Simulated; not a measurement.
**3-layer puckered GeSe (AB) in a perpendicular field**

Aim: how the 3-layer puckered GeSe (AB) screens a field along its normal, and what the field does to its bands. A positive field points along +c.

Program: an electronic-structure code. Level of theory: plane-wave DFT, PBE-D3(BJ), built-in PAW. Results are calculated unless marked as measured.

Report form: the programs' logs are mostly left out.

## (1) The structure

The cell holds 12 atoms: 6 Ge and 6 Se. Cell: a = 4.260 Å, b = 3.980 Å, c = 58.588 Å, α = 90.0°, β = 90.0°, γ = 90.0°. Regions: layer 1: puckered GeSe, 4 atoms (2 Ge and 2 Se); layer 2: puckered GeSe, 4 atoms (2 Ge and 2 Se); layer 3: puckered GeSe, 4 atoms (2 Ge and 2 Se). Vacuum lies along c.

## (2) Relaxation

The starting cell is a guess, so the in-plane lattice and the atoms are relaxed first, with the slab cut off from its images along the normal.

File input.yaml:

```yaml
crystal:
  lattice:
    - [4.26, 0.0, 0.0]
    - [0.0, 3.98, 0.0]
    - [0.0, 0.0, 58.5880000009]
  atoms:
    - { symbol: Ge, position: [0.06, 0.0, 0.3823308527] }
    - { symbol: Se, position: [0.44, 0.5, 0.3840376869] }
    - { symbol: Se, position: [0.94, 0.0, 0.4249334335] }
    - { symbol: Ge, position: [0.56, 0.5, 0.4266402676] }
    - { symbol: Ge, position: [0.06, 0.5, 0.4778452926] }
    - { symbol: Se, position: [0.44, 0.0, 0.4795521267] }
    - { symbol: Se, position: [0.94, 0.5, 0.5204478733] }
    - { symbol: Ge, position: [0.56, 0.0, 0.5221547074] }
    - { symbol: Ge, position: [0.06, 0.0, 0.5733597324] }
    - { symbol: Se, position: [0.44, 0.5, 0.5750665665] }
    - { symbol: Se, position: [0.94, 0.0, 0.6159623131] }
    - { symbol: Ge, position: [0.56, 0.5, 0.6176691473] }
  periodic: [true, true, false]
kpoints:
  mp_grid: { grid: [8, 8, 1] }
hamiltonian:
  xc: pbe
  dispersion: d3bj
scf:
  occupations: { method: fermi_dirac, width: 0.05 }
  convergence: { dr2_threshold: 1.0e-09 }
relax:
  f_tol: 0.004
  max_steps: 90
  cell: {}
output:
  write_potential: true
  write_density: true
  volumetric_format: npy
```

Launch:

```console
> dft run input.yaml --threads 4 --pin off --max-ram 16384MiB --backend cpu --events-out ev --progress --plain --runs-dir out
```

Elapsed: 11 min, on 4 threads of Intel Xeon Platinum 8259CL at 2.50GHz (Skylake/Cascade Lake), shared host; peak memory 3.7 GiB; 41 min of CPU time.

Relaxation path:

| step | energy less that of the first step (eV) | largest force component (eV/Å) | volume (Å³) |
| --- | --- | --- | --- |
| 1 | 0.0000 | 0.5020 | 993.35 |
| 2 | -0.1107 | 0.1967 | 979.74 |
| 3 | -0.1608 | 0.1144 | 993.18 |
| 4 | -0.1723 | 0.0530 | 995.49 |
| 5 | -0.1763 | 0.0335 | 994.35 |
| 6 | -0.1769 | 0.0032 | 996.53 |
| 7 | -0.1769 | 0.0005 | 996.29 |
| 8* | -0.1770 | 0.0005 | 996.29 |

Relaxation steps marked * repeat the geometry before them on a plane-wave basis chosen anew for their cell, so energy and pressure can jump there.

Forces are held to the 4 operations that the run works with; a distortion that breaks them can't arise in this run.

| cell as run | before | after | change |
| --- | --- | --- | --- |
| a (Å) | 4.260 | 4.333 | +1.7 % |
| b (Å) | 3.980 | 3.924 | -1.4 % |

The atoms that moved most (Å, along periodic axes as changes of fractional coordinates times the final cell, across vacuum about the mean position):

| atom | dx | dy | dz | length |
| --- | --- | --- | --- | --- |
| Ge1 | -0.071 | 0.000 | 0.090 | 0.115 |
| Ge12 | -0.071 | 0.000 | -0.090 | 0.115 |
| Se10 | 0.042 | 0.000 | -0.097 | 0.105 |
| Se3 | 0.042 | 0.000 | 0.097 | 0.105 |
| Ge4 | -0.059 | 0.000 | 0.052 | 0.079 |
| Ge9 | -0.059 | 0.000 | -0.052 | 0.079 |
| Se7 | 0.069 | 0.000 | 0.006 | 0.069 |
| Se6 | 0.069 | 0.000 | -0.006 | 0.069 |

The lattice constant a goes from 4.260 to 4.333 Å.

## (3) Single point, field 0, start network

A sawtooth potential applies the field, turning back in the middle of the vacuum. With the dipole correction the typed value is the field outside the slab. The induced dipole is small, so the SCF threshold is tight.

The cell differs from the one that the last finished run ended in (c 58.588 → 31.608 Å).

File input.yaml:

```yaml
crystal:
  lattice:
    - [4.3330805172, 0.0, 0.0]
    - [0.0, 3.9244644134, 0.0]
    - [0.0, 0.0, 31.607669638]
  atoms:
    - { symbol: Ge, position: [0.0435868862, 0.0, 0.2847410171] }
    - { symbol: Se, position: [0.448260493, 0.5, 0.2857610379] }
    - { symbol: Se, position: [0.9497980652, 0.0, 0.3639108463] }
    - { symbol: Ge, position: [0.5462831879, 0.5, 0.3656535382] }
    - { symbol: Ge, position: [0.0561222172, 0.5, 0.4581171921] }
    - { symbol: Se, position: [0.4559491506, 0.0, 0.4619038642] }
    - { symbol: Se, position: [0.9559491506, 0.5, 0.5380961358] }
    - { symbol: Ge, position: [0.5561222172, 0.0, 0.5418828079] }
    - { symbol: Ge, position: [0.0462831879, 0.0, 0.6343464618] }
    - { symbol: Se, position: [0.4497980652, 0.5, 0.6360891537] }
    - { symbol: Se, position: [0.948260493, 0.0, 0.7142389621] }
    - { symbol: Ge, position: [0.5435868862, 0.5, 0.7152589829] }
kpoints:
  mp_grid: { grid: [10, 12, 1] }
  band_path:
    path:
      - [0, 0, 0]
      - [0.5, 0, 0]
      - [0.5, 0.5, 0]
      - [0, 0, 0]
      - [0, 0.5, 0]
      - [0.5, 0.5, 0]
    npoints: 16
hamiltonian:
  xc: pbe
  dispersion: d3bj
scf:
  occupations: { method: fermi_dirac, width: 0.02585 }
  convergence: { dr2_threshold: 1.0e-10 }
efield:
  axis: 3
  dipole_correction: true
  ramp_position: 0.97
  ramp_width: 0.06
  amplitude: 0
output:
  dos: { projected: true, e_range: [-6, 5] }
  write_potential: true
  write_density: true
  volumetric_format: npy
  elf: true
```

Wall time 2.7 min (4 threads); peak memory 3.7 GiB.

Numbers from this step:

```yaml
gap_on_the_k_mesh: 1.078 eV
dipole_along_the_normal: 5.67e-7 e·Å
gap_along_the_path: 1.083 eV
smallest_direct_gap_along_the_path: 1.137 eV
ionisation_energy_upper_face: 4.641 eV
electron_affinity_upper_face: 3.559 eV
gap_the_smaller_of_path_and_mesh: 1.078 eV
```

Running mean over a fixed 2.8 Å (it still follows the layers) of the planar mean; the ramp of the sawtooth is left out. Table of electron's electrostatic potential energy less the Fermi level by z:

| z (Å) | electron's electrostatic potential energy less the Fermi level (eV) |
| --- | --- |
| 4 | 4.11 |
| 5 | 4.10 |
| 6 | 4.05 |
| 7 | 3.01 |
| 8 | -1.07 |
| 9 | -3.08 |
| 10 | -4.23 |
| 11 | -3.77 |
| 12 | -2.91 |
| 13 | -2.07 |
| 14 | -2.81 |
| 15 | -3.60 |
| 16 | -4.16 |
| 17 | -3.20 |
| 18 | -2.34 |
| 19 | -2.23 |
| 20 | -3.15 |
| 21 | -4.21 |
| 22 | -3.81 |
| 23 | -2.72 |
| 24 | 0.628 |
| 25 | 3.76 |
| 26 | 4.09 |
| 27 | 4.11 |
| 28 | 4.11 |

The density of states has structure finer than the step of the table below, so its rows give means over 0.25 eV, whole bins alone (the curve runs from -6 to 2.52 eV). Peaks (eV: height): -4.100: 11.3, -3.740: 12.5, -2.530: 12.8, -1.730: 12.4, -1.450: 11.4, -1.290: 12.4, 2.240: 11.3.

The density of states by energy, zero at the Fermi level of the run, which the smearing sets inside the gap; means over each step:

| energy (eV) | density of states (states/eV a cell) |
| --- | --- |
| -5.75 | 0 |
| -5.50 | 1.53 |
| -5.25 | 4.83 |
| -5.00 | 5.06 |
| -4.75 | 5.05 |
| -4.50 | 6.36 |
| -4.25 | 7.41 |
| -4.00 | 9.92 |
| -3.75 | 9.04 |
| -3.50 | 8.20 |
| -3.25 | 7.68 |
| -3.00 | 8.88 |
| -2.75 | 8.69 |
| -2.50 | 11.1 |
| -2.25 | 7.50 |
| -2.00 | 7.16 |
| -1.75 | 8.66 |
| -1.50 | 9.36 |
| -1.25 | 8.93 |
| -1.00 | 6.56 |
| -0.75 | 1.85 |
| -0.50 | 0.0943 |
| -0.25 | 0 |
| 0.00 | 0 |
| 0.25 | 0 |
| 0.50 | 0.682 |
| 0.75 | 4.80 |
| 1.00 | 5.39 |
| 1.25 | 7.14 |
| 1.50 | 7.03 |
| 1.75 | 7.51 |
| 2.00 | 9.31 |
| 2.25 | 9.95 |

Projected DOS per atom over height of the atomic layer and energy from the Fermi level. Layers: GeSe GeSe GeSe GeSe GeSe GeSe from below.

Ten even steps from '_' (0.00 states/eV) to '@' (0.86 states/eV), each cell a mean:
```
@@%%%%%%%%@@
%%%%####%%%%
##**++++**##
++********++
--==++++==--
____________
____________
____________
::........::
%%########%%
@@@@%%%%@@@@
****%%%%****
%%##%%%%##%%
@@@@%%%%@@@@
%%##%%%%##%%
%%########%%
@@@@%%%%@@@@
##%%****%%##
==++++++++==
--++++++++--
..::----::..
____________
```
Columns: height of the atomic layer (Å) from 9.02 to 22.6 (not evenly spaced); rows upwards: energy from the Fermi level (eV) from -5.96 to 2.5.

The electronic bands at the labelled points (eV, zero at the Fermi level of the run, which the smearing sets inside the gap):

| point | band 87 | band 88 | band 89 | band 90 | band 91 | band 92 | band 93 | band 94 |
| --- | --- | --- | --- | --- | --- | --- | --- | --- |
| Γ | -2.08 | -1.17 | -1.00 | -0.93 | 0.55 | 1.49 | 2.10 | 2.12 |
| halfway | -1.39 | -1.24 | -1.06 | -1.03 | 0.85 | 1.10 | 1.46 | 1.70 |
| X | -0.99 | -0.99 | -0.82 | -0.82 | 0.82 | 0.82 | 1.11 | 1.11 |
| halfway | -1.86 | -1.86 | -1.52 | -1.52 | 1.74 | 1.74 | 2.49 | 2.49 |
| S | -2.17 | -2.17 | -2.11 | -2.11 | 2.38 | 2.38 | 2.40 | 2.40 |
| halfway | -1.82 | -1.28 | -1.03 | -0.92 | 0.75 | 1.14 | 1.33 | 1.70 |
| Γ | -2.08 | -1.17 | -1.00 | -0.93 | 0.55 | 1.49 | 2.10 | 2.12 |
| halfway | -1.49 | -1.33 | -1.16 | -1.15 | 0.71 | 1.20 | 1.43 | 1.50 |
| Y | -1.54 | -1.54 | -1.46 | -1.46 | 0.79 | 0.79 | 0.90 | 0.90 |
| halfway | -2.05 | -2.05 | -1.73 | -1.73 | 1.61 | 1.61 | 2.23 | 2.23 |
| S | -2.17 | -2.17 | -2.11 | -2.11 | 2.38 | 2.38 | 2.40 | 2.40 |

Electrostatic potential energy in the ca plane at fractional y = 0.000, with atoms of Ge and Se within 0.2 Å of it. With pseudopotentials it is smooth inside the atoms' cores, unlike the true potential.

Ten even steps from '0' (-23 eV) to '9' (7 eV), each cell a mean:
```
99999999999999999997200037515642799999999999
99999999999999999998743478722323899999999988
99999999999999999999988889863247999998899874
99999999999999999999999999998889999853368740
99999999999999999999999999999999998523315720
99999999999999999999999999999999998336624740
99999999999999999999998999999999998425524773
99999999999999999999876789999999999631137887
99999999999999999998510158887779999876689999
99999999999999999986100016742226899999999999
99999999999999999986000016614532799999999999
```
Columns run along c (16.0 Å, from fractional 0.03 to 0.54 of the cell; values clipped at the 3rd and 97th percentile), rows up along a (4.3 Å). Atoms in or near the plane, at fractional coordinates: Ge at (0.28, 0.04), Se at (0.36, 0.95), Se at (0.46, 0.46).

ELF in the ca plane at fractional y = 0.000, with atoms of Ge and Se within 0.2 Å of it. It is the smooth field of the valence electrons, not physical close to the nuclei.

Values, 6 rows by 16 columns, each cell a mean:
```
0.00 0.00 0.00 0.00 0.00 0.10 0.67 0.61 0.35 0.63 0.43 0.73 0.15 0.10 0.07 0.11
0.00 0.00 0.00 0.00 0.00 0.01 0.16 0.41 0.27 0.35 0.68 0.49 0.22 0.67 0.50 0.26
0.00 0.00 0.00 0.00 0.00 0.00 0.01 0.04 0.05 0.07 0.23 0.10 0.53 0.67 0.72 0.35
0.00 0.00 0.00 0.00 0.00 0.00 0.02 0.12 0.15 0.06 0.09 0.05 0.52 0.51 0.66 0.44
0.00 0.00 0.00 0.00 0.00 0.02 0.23 0.38 0.26 0.33 0.63 0.45 0.23 0.65 0.56 0.18
0.00 0.00 0.00 0.00 0.00 0.10 0.65 0.37 0.13 0.62 0.63 0.78 0.14 0.18 0.14 0.04
```
Columns run along c (16.0 Å, from fractional 0.03 to 0.54 of the cell), rows up along a (4.3 Å). Atoms in or near the plane, at fractional coordinates: Ge at (0.28, 0.04), Se at (0.36, 0.95), Se at (0.46, 0.46).

Valence density in the ca plane at fractional y = 0.000, with atoms of Ge and Se within 0.2 Å of it. It is the smooth field of the valence electrons, not physical close to the nuclei.

Ten steps, logarithmic in the rise over the least value, from '0' (0 e/Å³) to '9' (41 e/Å³), each cell a mean:
```
00000000000000000001245411148973100000000000
00000000000000000000111111125642100000000000
00000000000000000000000000012211000000000001
00000000000000000000000000000100000112211113
00000000000000000000000000000000000136531125
00000000000000000000000000000000001269852114
00000000000000000000000000000000000257742111
00000000000000000000001000000000000123321000
00000000000000000000123210011110000011110000
00000000000000000001268521113321000000000000
00000000000000000001379721136862100000000000
```
Columns run along c (16.0 Å, from fractional 0.03 to 0.54 of the cell), rows up along a (4.3 Å). Atoms in or near the plane, at fractional coordinates: Ge at (0.28, 0.04), Se at (0.36, 0.95), Se at (0.46, 0.46).

The gap is 1.08 eV, with the valence edge 4.64 eV and the conduction edge 3.56 eV under the upper vacuum level.

## (4) Single point, field 0.05 V/Å

input.yaml: that of step 3 with these lines changed.

```diff
@@ -40,5 +40,4 @@
   ramp_width: 0.06
-  amplitude: 0
+  amplitude: 0.05
 output:
-  dos: { projected: true, e_range: [-6, 5] }
   write_potential: true
@@ -46,2 +45 @@
   volumetric_format: npy
-  elf: true
```

Wall time 2.7 min (4 threads); peak memory 3.1 GiB.

The dipole is 0.0719 e·Å, and the gap 1.069 eV.

## (5) Single point, field -0.05 V/Å

input.yaml: that of step 4 with these lines changed.

```diff
@@ -40,3 +40,3 @@
   ramp_width: 0.06
-  amplitude: 0.05
+  amplitude: -0.05
 output:
```

Elapsed: 2.7 min, on 4 threads; peak memory 3.1 GiB.

The dipole is -0.0719 e·Å, and the gap 1.069 eV.

## (6) Single point, field 0.1 V/Å

input.yaml: that of step 5 with these lines changed.

```diff
@@ -38,5 +38,5 @@
   dipole_correction: true
-  ramp_position: 0.97
-  ramp_width: 0.06
-  amplitude: -0.05
+  ramp_position: 0.9652
+  ramp_width: 0.0696
+  amplitude: 0.1
 output:
```

The job ended after 3 min (4 threads; peak memory 3 GiB).

The dipole is 0.144 e·Å, and the gap 1.049 eV.

## (7) Single point, field -0.1 V/Å

input.yaml: that of step 6 with these lines changed.

```diff
@@ -40,3 +40,3 @@
   ramp_width: 0.0696
-  amplitude: 0.1
+  amplitude: -0.1
 output:
```

Elapsed: 3.1 min, on 4 threads; peak memory 3 GiB; 12 min of CPU time.

The dipole is -0.144 e·Å, and the gap 1.049 eV.

## (8) Atoms held, field 0.2 V/Å

input.yaml: that of step 7 with these lines changed.

```diff
@@ -40,3 +40,3 @@
   ramp_width: 0.0696
-  amplitude: -0.1
+  amplitude: 0.2
 output:
```

Run time: 3.5 min. Hardware: 4 threads; peak memory 3 GiB.

The dipole is 0.288 e·Å, and the gap 1.001 eV.

## (9) Single point, field -0.2 V/Å

input.yaml: that of step 8 with these lines changed.

```diff
@@ -40,3 +40,3 @@
   ramp_width: 0.0696
-  amplitude: 0.2
+  amplitude: -0.2
 output:
```

Wall time 3.5 min (4 threads); peak memory 3 GiB; 14 min of CPU time.

The dipole is -0.288 e·Å, and the gap 1.001 eV.

## (10) Single point, field 0.3 V/Å

input.yaml: that of step 9 with these lines changed.

```diff
@@ -38,5 +38,5 @@
   dipole_correction: true
-  ramp_position: 0.9652
-  ramp_width: 0.0696
-  amplitude: -0.2
+  ramp_position: 0.9629
+  ramp_width: 0.0741
+  amplitude: 0.3
 output:
```

The job ended after 3.6 min (4 threads; peak memory 3 GiB; 14 min of CPU time).

The dipole is 0.431 e·Å, and the gap 0.938 eV.

## (11) Atoms held, field -0.3 V/Å

input.yaml: that of step 10 with these lines changed.

```diff
@@ -40,3 +40,3 @@
   ramp_width: 0.0741
-  amplitude: 0.3
+  amplitude: -0.3
 output:
```

Run time: 3.4 min. Hardware: 4 threads; peak memory 3.1 GiB; 13 min of CPU time.

The dipole is -0.431 e·Å, and the gap 0.938 eV.

## (12) Atoms held, field 0.4 V/Å

input.yaml: that of step 11 with these lines changed.

```diff
@@ -38,5 +38,5 @@
   dipole_correction: true
-  ramp_position: 0.9629
-  ramp_width: 0.0741
-  amplitude: -0.3
+  ramp_position: 0.9336
+  ramp_width: 0.1329
+  amplitude: 0.4
 output:
```

Elapsed: 3 min, on 4 threads; peak memory 3 GiB; 12 min of CPU time.

The dipole is 0.575 e·Å, and the gap 0.858 eV.

## (13) Atoms held, field -0.4 V/Å

input.yaml: that of step 12 with these lines changed.

```diff
@@ -40,3 +40,3 @@
   ramp_width: 0.1329
-  amplitude: 0.4
+  amplitude: -0.4
 output:
```

It took 3 min on 4 threads; peak memory 3 GiB; 12 min of CPU time.

The dipole is -0.575 e·Å, and the gap 0.858 eV.

## (14) Response, atoms held

This step: plane-wave DFT, PBE-D3(BJ), built-in PAW; response to a field along the normal, atoms held.

The dipoles give the slope, and the difference of two potentials shows where the field is screened.

This step gave:

```yaml
equivalent_conductor_thickness_p_eps_0ae: 15.30 Å
distance_between_the_outer_atoms: 13.61 Å
```

Table of dipole of the cell by applied field:

| applied field (V/Å) | dipole of the cell (e·Å) |
| --- | --- |
| -0.400 | -0.575 |
| -0.300 | -0.431 |
| -0.200 | -0.288 |
| -0.100 | -0.144 |
| -0.050 | -0.0719 |
| 0.000 | 0 |
| 0.050 | 0.0719 |
| 0.100 | 0.144 |
| 0.200 | 0.288 |
| 0.300 | 0.431 |
| 0.400 | 0.575 |

Local field over the applied field, running mean. From the potentials at -0.05 and 0.05 V/Å; running mean over 2.8 Å. Local field over applied field against z:

| z (Å) | local field over applied field |
| --- | --- |
| 4.5 | 0.998 |
| 5.0 | 0.993 |
| 5.5 | 0.980 |
| 6.0 | 0.947 |
| 6.5 | 0.869 |
| 7.0 | 0.732 |
| 7.5 | 0.561 |
| 8.0 | 0.397 |
| 8.5 | 0.247 |
| 9.0 | 0.120 |
| 9.5 | 0.0496 |
| 10.0 | 0.0395 |
| 10.5 | 0.0377 |
| 11.0 | 0.0370 |
| 11.5 | 0.0667 |
| 12.0 | 0.108 |
| 12.5 | 0.122 |
| 13.0 | 0.118 |
| 13.5 | 0.122 |
| 14.0 | 0.112 |
| 14.5 | 0.0731 |
| 15.0 | 0.0408 |
| 15.5 | 0.0374 |
| 16.0 | 0.0382 |
| 16.5 | 0.0378 |
| 17.0 | 0.0641 |
| 17.5 | 0.105 |
| 18.0 | 0.123 |
| 18.5 | 0.119 |
| 19.0 | 0.121 |
| 19.5 | 0.114 |
| 20.0 | 0.0761 |
| 20.5 | 0.0404 |
| 21.0 | 0.0364 |
| 21.5 | 0.0399 |
| 22.0 | 0.0442 |
| 22.5 | 0.0990 |
| 23.0 | 0.217 |
| 23.5 | 0.364 |
| 24.0 | 0.524 |
| 24.5 | 0.696 |
| 25.0 | 0.845 |
| 25.5 | 0.935 |
| 26.0 | 0.975 |
| 26.5 | 0.991 |
| 27.0 | 0.997 |

Electrons, planar mean, per unit field. The induced electron density by z:

| z (Å) | induced electron density (e/Å³ per V/Å) |
| --- | --- |
| 4.5 | 7.7e-6 |
| 5.0 | 2.4e-5 |
| 5.5 | 7.3e-5 |
| 6.0 | 2.1e-4 |
| 6.5 | 5.7e-4 |
| 7.0 | 0.00144 |
| 7.5 | 0.00306 |
| 8.0 | 0.00415 |
| 8.5 | 0.00144 |
| 9.0 | -5.8e-4 |
| 9.5 | 1.7e-4 |
| 10.0 | 3.8e-4 |
| 10.5 | -4.2e-4 |
| 11.0 | -6.1e-5 |
| 11.5 | 6.0e-4 |
| 12.0 | -7.8e-4 |
| 12.5 | -0.00192 |
| 13.0 | -1.3e-4 |
| 13.5 | 0.00177 |
| 14.0 | 0.00104 |
| 14.5 | -4.8e-4 |
| 15.0 | -1.0e-4 |
| 15.5 | 4.3e-4 |
| 16.0 | -2.9e-4 |
| 16.5 | -1.8e-4 |
| 17.0 | 5.9e-4 |
| 17.5 | -5.7e-4 |
| 18.0 | -0.00196 |
| 18.5 | -3.5e-4 |
| 19.0 | 0.00170 |
| 19.5 | 0.00128 |
| 20.0 | -4.9e-4 |
| 20.5 | -2.5e-4 |
| 21.0 | 5.1e-4 |
| 21.5 | -2.0e-4 |
| 22.0 | -4.1e-4 |
| 22.5 | 6.0e-4 |
| 23.0 | -6.5e-4 |
| 23.5 | -0.00393 |
| 24.0 | -0.00345 |
| 24.5 | -0.00173 |
| 25.0 | -7.0e-4 |
| 25.5 | -2.6e-4 |
| 26.0 | -9.2e-5 |
| 26.5 | -3.0e-5 |
| 27.0 | -9.9e-6 |

The smaller of the gaps on the path and on the k-mesh, counted as 0 under 0.03 eV. The gap by applied field:

| applied field (V/Å) | gap (eV) |
| --- | --- |
| -0.400 | 0.858 |
| -0.300 | 0.938 |
| -0.200 | 1.00 |
| -0.100 | 1.05 |
| -0.050 | 1.07 |
| 0.000 | 1.08 |
| 0.050 | 1.07 |
| 0.100 | 1.05 |
| 0.200 | 1.00 |
| 0.300 | 0.938 |
| 0.400 | 0.858 |

By hand: between -0.05 and 0.05 V/Å the dipole changes by 0.1438 e·Å, a slope of 1.438 e·Å²/V. A perfect conductor of thickness t has p = ε₀AEt, so t = 180.95 × 1.438 / 17.005 = 15.30 Å (e/ε₀ = 180.95 V·Å, A in Å²).

The induced dipole is that of a conductor 15.30 Å thick.

## (15) Outcome

| Quantity | Value |
| --- | --- |
| gap without field | 1.08 eV |
| ionisation energy, upper face | 4.64 eV |
| electron affinity, upper face | 3.56 eV |
| equivalent conductor thickness, atoms held | 15.3 Å |

What this shows: The induced dipole equals that of a perfect conductor 15.30 Å thick, while the outer atoms lie 13.61 Å apart; an out-of-plane ε follows only once a thickness t is chosen, by 1 − 1/ε = 15.30 Å / t. The gap goes from 1.08 eV to 0.86 eV at -0.4 V/Å. With the field reversed the gap is 0.86 eV at 0.4 V/Å. Semilocal functionals give gaps that are too small, and excitons are not included. Spin-orbit coupling is left out.

[Logs are printed without paths, hosts, clocks, repeated set-up lines and the standing remarks that a program may print on its own settings, such as how far it seeks lower states.]

[Hosts, paths, dates, database ids (printed as entryN), source tags and the programs' standing remarks are cut or masked in the printed files.]

[Maps of the electrostatic potential energy from the program leave out the sawtooth potential of an applied field or a dipole correction, so their vacuum need not be flat; planar profiles and work functions include it.]
